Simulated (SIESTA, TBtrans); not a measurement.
# Transport through 4 layers of Ni in Cu(111), on the host's in-plane sites (relaxed at zero bias, lead layers held), part 2 of 4

Which level of theory is enough for the transmission of 4 layers of Ni in Cu(111), on the host's in-plane sites (relaxed at zero bias, lead layers held)? The current runs along the third cell vector; the first and last atoms are layers of the leads.

SIESTA 5.4.2 and TBtrans 5.4.2; PBE, numerical atomic orbitals (DZP), PseudoDojo norm-conserving files converted to PSML; other levels are named step by step (the session's first sound run).

So far. Step 2 (Relaxation with the leads held): The path lists 10 of the run's 11 geometries; the energy of the last one is missing from the table. From the first geometry to the last the energy changes by -0.0955 eV. Step 3 (Bulk run of the lead): SIESTA lists orbital radii in bohr. The longest on the lead's atoms, 6.29 bohr, is 3.33 Å, so two such orbitals overlap up to 6.66 Å; the nearest atoms of layers two apart are 8.54 Å apart.

In doubt: a PseudoDojo file used here is known to give poor structures and forces, which bears on pressures, cells, forces and phonons.

### 4. The junction at zero bias, case PBE, DZP, periodic

This step: PBE, numerical atomic orbitals (DZP), PseudoDojo norm-conserving files converted to PSML; periodic run of the junction (SIESTA 5.4.2).

System of this step: 4 layers of Ni in Cu(111), on the host's in-plane sites as built, then relaxed. The cell holds 18 atoms: 14 Cu and 4 Ni. Its edges and angles: a = 2.574 Å, b = 2.574 Å, c = 37.024 Å, α = 90.0°, β = 90.0°, γ = 60.0°. Regions: left electrode layer, 3 atoms (3 Cu); scattering region, 12 atoms (8 Cu and 4 Ni); right electrode layer, 3 atoms (3 Cu). The structure's axis is c.

The junction runs as a periodic cell, and its Hamiltonian is saved for the transmission.

File DEV.fdf:

```
SystemLabel DEV
NumberOfAtoms 18
NumberOfSpecies 2
%block ChemicalSpeciesLabel
  1 29 Cu
  2 28 Ni
%endblock ChemicalSpeciesLabel
LatticeConstant 1.0 Ang
%block LatticeVectors
  2.573869 0.000000 0.000000
  1.286934 2.229036 0.000000
  0.000000 0.000000 37.023712
%endblock LatticeVectors
AtomicCoordinatesFormat Ang
%block AtomicCoordinatesAndAtomicSpecies
  0.000000 0.000000 1.050777 1
  1.286934 0.743012 3.152332 1
  2.573869 1.486024 5.253887 1
  0.000192 0.000111 7.320740 1
  1.288085 0.743677 9.363840 1
  2.572762 1.485385 11.404306 1
  -0.000109 -0.000063 13.439537 2
  1.286965 0.743030 15.425156 2
  2.573846 1.486011 17.395816 2
  0.000136 0.000078 19.379847 2
  1.288056 0.743660 21.414084 1
  2.572657 1.485324 23.458329 1
  -0.000080 -0.000046 25.508725 1
  1.288237 0.743764 27.586133 1
  2.572602 1.485293 29.677843 1
  0.000000 0.000000 31.769825 1
  1.286934 0.743012 33.871380 1
  2.573869 1.486024 35.972935 1
%endblock AtomicCoordinatesAndAtomicSpecies
%block DM.InitSpin
  7 0.70
  8 0.70
  9 0.70
  10 0.70
%endblock DM.InitSpin
XC.Functional GGA
XC.Authors PBE
PAO.BasisSize DZP
PAO.EnergyShift 0.01 Ry
PAO.SplitNorm 0.15
Mesh.Cutoff 300 Ry
ElectronicTemperature 300 K
Spin polarized
MaxSCFIterations 200
SCF.MustConverge true
SCF.DM.Tolerance 0.0001
SCF.H.Tolerance 0.001 eV
SCF.Mixer.Method Pulay
SCF.Mixer.Weight 0.05
SCF.Mixer.History 10
WriteMullikenPop 1
%block kgrid.MonkhorstPack
  10 0 0 0.0
  0 10 0 0.0
  0 0 2 0.0
%endblock kgrid.MonkhorstPack
%block TS.Elecs
  Left
  Right
%endblock TS.Elecs
%block TS.Elec.Left
  HS ELEC.TSHS
  DM-init bulk
  chemical-potential Left
  semi-inf-direction -A3
  electrode-position 1
  bulk true
  Eta 0.0001 eV
  Out-of-core true
  tbt.Out-of-core false
%endblock TS.Elec.Left
%block TS.Elec.Right
  HS ELEC.TSHS
  DM-init bulk
  chemical-potential Right
  semi-inf-direction +A3
  electrode-position end -1
  bulk true
  Eta 0.0001 eV
  Out-of-core true
  tbt.Out-of-core false
%endblock TS.Elec.Right
%block TS.ChemPots
  Left
  Right
%endblock TS.ChemPots
%block TS.ChemPot.Left
  mu V/2
  contour.eq
    begin
      C-Left
      T-Left
    end
%endblock TS.ChemPot.Left
%block TS.Contour.C-Left
  part circle
  from -130.0 eV + V/2 to -10 kT + V/2
  points 40
  method g-legendre
%endblock TS.Contour.C-Left
%block TS.Contour.T-Left
  part tail
  from prev to inf
  points 10
  method g-fermi
%endblock TS.Contour.T-Left
%block TS.ChemPot.Right
  mu -V/2
  contour.eq
    begin
      C-Right
      T-Right
    end
%endblock TS.ChemPot.Right
%block TS.Contour.C-Right
  part circle
  from -130.0 eV - V/2 to -10 kT - V/2
  points 40
  method g-legendre
%endblock TS.Contour.C-Right
%block TS.Contour.T-Right
  part tail
  from prev to inf
  points 10
  method g-fermi
%endblock TS.Contour.T-Right
TS.Elecs.Neglect.Principal true
TS.Contours.Eq.Pole 2.5 eV
%block TS.Contours.nEq
  neq
%endblock TS.Contours.nEq
%block TS.Contour.nEq.neq
  part line
  from -|V|/2 - 5 kT to |V|/2 + 5 kT
  delta 0.02 eV
  method mid-rule
%endblock TS.Contour.nEq.neq
Diag.ParallelOverK true
SaveElectrostaticPotential true
DM.UseSaveDM true
SolutionMethod diagon
TS.HS.Save true
```

Run with:

```console
OMP_NUM_THREADS=1 mpirun -n 4 siesta DEV.fdf > periodic.scf0.out
```

What it wrote:

```text
[set-up: chosen lines alone; mixer, timer, moment and ruler lines and repeats of a warning are left out throughout]
                           *  WELCOME TO SIESTA  *
reinit: Reading from file DEV.fdf
reinit: System Label: DEV
Semicore shell(s) with  8 electrons included in the valence for Cu
Semicore shell(s) with  8 electrons included in the valence for Ni
# WARNING: This information might be incomplete!
siesta: System type = bulk
initatomlists: Number of atoms, orbitals, and projectors:     18   342   324
redata: Spin configuration                          = collinear
redata: Mesh Cutoff                                 =   300.0000 Ry
redata: Max. number of SCF Iter                     =      200
Total number of electrons:   338.000000
siesta: k-grid: Number of k-points = 116
Attempting to read DM from file... Failed...
InitMesh: MESH = 24 x 24 x 400 = 230400
InitMesh: Mesh cutoff (required, used) =   300.000   320.398 Ry
[...]
iscf     Eharris(eV)        E_KS(eV)     FreeEng(eV)     dDmax    Ef(eV) dHmax(eV)
   scf:    1   -80191.416756   -87062.824193   -87062.921721  0.966134  3.282138678.448836
   scf:    2   718272.348432   161961.034307   161961.026099 27.859353  8.278185**********
   scf:    3  -137175.219474   -83410.070831   -83410.099173 28.060522  3.499566**********
   scf:    4   -88366.649369   -90187.355136   -90187.401192  0.880681  1.732137125.146838
   scf:    5   -89875.515278   -90151.628184   -90151.665973  0.125796  1.658616133.940657
   scf:    6   -90390.206161   -90355.135167   -90355.172984  0.192095  1.381602 46.536038
   scf:    7   -90349.598139   -90387.089817   -90387.124939  0.120661  0.888384 62.270781
   scf:    8   -90361.943214   -90395.522445   -90395.552155  0.126767  0.217366 86.215813
   scf:    9   -90446.753869   -90442.762452   -90442.789235  0.113125 -0.316512 41.893188
   scf:   10   -90255.164746   -90408.090753   -90408.121604  0.156658 -1.378300100.264068
   scf:   11   -90386.496715   -90462.388595   -90462.414440  0.104396 -1.352749 45.777030
   scf:   12   -90477.995899   -90472.962205   -90472.987034  0.026052 -1.406184 14.683140
   scf:   13   -90473.219031   -90474.154316   -90474.179666  0.015006 -1.450659  6.680990
   scf:   14   -90473.637067   -90474.379044   -90474.404353  0.010397 -1.471098  5.576878
   scf:   15   -90474.590566   -90474.503006   -90474.528283  0.002837 -1.473295  3.356542
   scf:   16   -90474.590630   -90474.575976   -90474.601358  0.007350 -1.486493  0.742382
   scf:   17   -90474.575849   -90474.578018   -90474.603363  0.001516 -1.487580  0.613588
   scf:   18   -90474.585828   -90474.582181   -90474.607497  0.004404 -1.498471  0.442454
   scf:   19   -90474.562292   -90474.575950   -90474.601135  0.004534 -1.507225  1.430228
   scf:   20   -90474.590496   -90474.585104   -90474.610311  0.001059 -1.510221  0.815065
   scf:   21   -90474.594678   -90474.590437   -90474.615580  0.007107 -1.527953  0.428077
   scf:   22   -90474.594355   -90474.592679   -90474.617753  0.005378 -1.541442  0.127956
   scf:   23   -90474.594557   -90474.593687   -90474.618674  0.001685 -1.546751  0.124363
   scf:   24   -90474.593568   -90474.593783   -90474.618749  0.001560 -1.551159  0.170374
   scf:   25   -90474.595090   -90474.594592   -90474.619447  0.001276 -1.554673  0.059525
   scf:   26   -90474.595096   -90474.594860   -90474.619630  0.000878 -1.558269  0.064026
   scf:   27   -90474.595035   -90474.594952   -90474.619682  0.000382 -1.558839  0.085070
   scf:   28   -90474.595156   -90474.595060   -90474.619745  0.000440 -1.560410  0.054220
   scf:   29   -90474.595184   -90474.595124   -90474.619779  0.000587 -1.561829  0.027882
   scf:   30   -90474.595251   -90474.595188   -90474.619811  0.000300 -1.561851  0.036126
   scf:   31   -90474.595292   -90474.595242   -90474.619838  0.000234 -1.561726  0.034160
   scf:   32   -90474.595283   -90474.595263   -90474.619848  0.000160 -1.561995  0.026267
   scf:   33   -90474.595288   -90474.595275   -90474.619854  0.000098 -1.562222  0.022417
   scf:   34   -90474.595325   -90474.595300   -90474.619866  0.000141 -1.562014  0.023482
   scf:   35   -90474.595654   -90474.595473   -90474.619941  0.001088 -1.561050  0.012014
   scf:   36   -90474.595666   -90474.595569   -90474.619972  0.000858 -1.559662  0.016951
   scf:   37   -90474.595723   -90474.595644   -90474.619987  0.000658 -1.559487  0.005120
   scf:   38   -90474.595701   -90474.595672   -90474.619990  0.000294 -1.559507  0.002291
   scf:   39   -90474.595688   -90474.595680   -90474.619990  0.000098 -1.559465  0.002047
   scf:   40   -90474.595674   -90474.595677   -90474.619990  0.000025 -1.559473  0.001408
   scf:   41   -90474.595680   -90474.595678   -90474.619990  0.000037 -1.559391  0.001752
   scf:   42   -90474.595677   -90474.595678   -90474.619990  0.000009 -1.559368  0.001415
   scf:   43   -90474.595672   -90474.595675   -90474.619990  0.000029 -1.559287  0.001592
   scf:   44   -90474.595664   -90474.595669   -90474.619991  0.000032 -1.559244  0.001633
   scf:   45   -90474.595672   -90474.595671   -90474.619991  0.000027 -1.559224  0.000828
SCF Convergence by DM+H criterion
max |DM_out - DM_in|         :     0.0000271681
max |H_out - H_in|      (eV) :     0.0008276926
SCF cycle converged after 45 iterations
[...]
siesta: E_KS(eV) =           -90474.5957
[...]
Max    0.180811    constrained
[...]
siesta: Final energy (eV):
siesta:  Band Struct. =  -12470.837531
siesta:       Kinetic =   41737.469232
siesta:       Hartree =   26861.071053
siesta:         Edftu =       0.000000
siesta:       Eso     =       0.000000
siesta:    Ext. field =       0.000000
siesta:         Exch. =  -10645.280447
siesta:         Corr. =    -567.585155
siesta:     Bulk bias =       0.000000
siesta:   Exch.-corr. =  -11212.865602
siesta:  Ion-electron =  -96330.772315
siesta:       Ion-ion =  -51529.498040
siesta:       Ekinion =       0.000000
siesta: D3 dispersion =       0.000000
siesta:         Total =  -90474.595671
siesta:         Fermi =      -1.559224
siesta: Atomic forces (eV/Ang):
siesta:      1    0.000005    0.000003   -0.002670
siesta:      2   -0.000015   -0.000009    0.003487
siesta:      3    0.000027    0.000016   -0.068820
siesta:      4    0.000666    0.000385   -0.080905
siesta:      5   -0.000494   -0.000287   -0.036837
siesta:      6    0.000385    0.000222   -0.022836
siesta:      7   -0.000237   -0.000137    0.180811
siesta:      8   -0.000175   -0.000102   -0.105046
siesta:      9   -0.000255   -0.000148    0.090742
siesta:     10    0.000540    0.000314   -0.168918
siesta:     11   -0.002177   -0.001259    0.032282
siesta:     12    0.001874    0.001083    0.042237
siesta:     13    0.000105    0.000060    0.088336
siesta:     14    0.002027    0.001170    0.032068
siesta:     15    0.000774    0.000447    0.001228
siesta:     16   -0.000366   -0.000211    0.015126
siesta:     17    0.000066    0.000039   -0.003061
siesta:     18    0.000023    0.000014    0.002461
siesta: ----------------------------------------
siesta:    Tot    0.002771    0.001600   -0.000317
[...]
WARNING: BASIS_ENTHALPY and BASIS_HARRIS_ENTHALPY files are deprecated. They will be removed in future releases.
[...]
Mulliken Atomic Populations:
Atom #   charge [q] valence [e]      Sz [e]  Species
     1     0.000066   18.999934    0.005377  Cu
     2     0.001898   18.998102    0.001286  Cu
     3     0.000720   18.999280   -0.005720  Cu
     4    -0.001250   19.001250    0.004497  Cu
     5     0.002340   18.997660    0.006579  Cu
     6    -0.117065   19.117065   -0.024700  Cu
     7     0.116375   17.883625    0.545521  Ni
     8    -0.002777   18.002777    0.705036  Ni
     9    -0.003422   18.003422    0.705005  Ni
    10     0.116581   17.883419    0.545639  Ni
    11    -0.117266   19.117266   -0.024503  Cu
    12     0.002179   18.997821    0.007035  Cu
    13    -0.000379   19.000379    0.005213  Cu
    14     0.001623   18.998377   -0.005458  Cu
    15    -0.000383   19.000383    0.001200  Cu
    16     0.000253   18.999747    0.005340  Cu
    17     0.000756   18.999244   -0.000730  Cu
    18    -0.000248   19.000248   -0.000741  Cu
-------------------------------------------
 Total    -0.000000                2.475875
[...]
Job completed
Job completed
```

Wall time 7.7 min (4 MPI ranks of Arm Neoverse V1, shared host); peak memory 0.94 GiB.

This step gave:

* free energy: -90474.6200 eV
* Fermi energy: -1.559 eV
* orbitals: 342

Mulliken moment by atom:

| atom | Mulliken moment (μB) |
| --- | --- |
| Cu1 | 0.006 |
| Cu2 | 0.002 |
| Cu3 | -0.006 |
| Cu4 | 0.005 |
| Cu5 | 0.006 |
| Cu6 | -0.025 |
| Ni7 | 0.546 |
| Ni8 | 0.705 |
| Ni9 | 0.705 |
| Ni10 | 0.546 |
| Cu11 | -0.025 |
| Cu12 | 0.007 |
| Cu13 | 0.005 |
| Cu14 | -0.006 |
| Cu15 | 0.001 |
| Cu16 | 0.006 |
| Cu17 | -0.001 |
| Cu18 | 0.000 |

This run is periodic; the leads' self-energies come in only at the next step.

(Continued in part 3 of 4.)

[Logs are printed without paths, hosts, clocks, repeated set-up lines and the standing remarks that a program may print on its own settings, such as how far it seeks lower states.]

[Hosts, paths, dates, database ids (printed as entryN), source tags and the programs' standing remarks are cut or masked in the printed files.]

[The hand estimate by Mott's formula is printed only where it lies within 25 % of the full integral.]
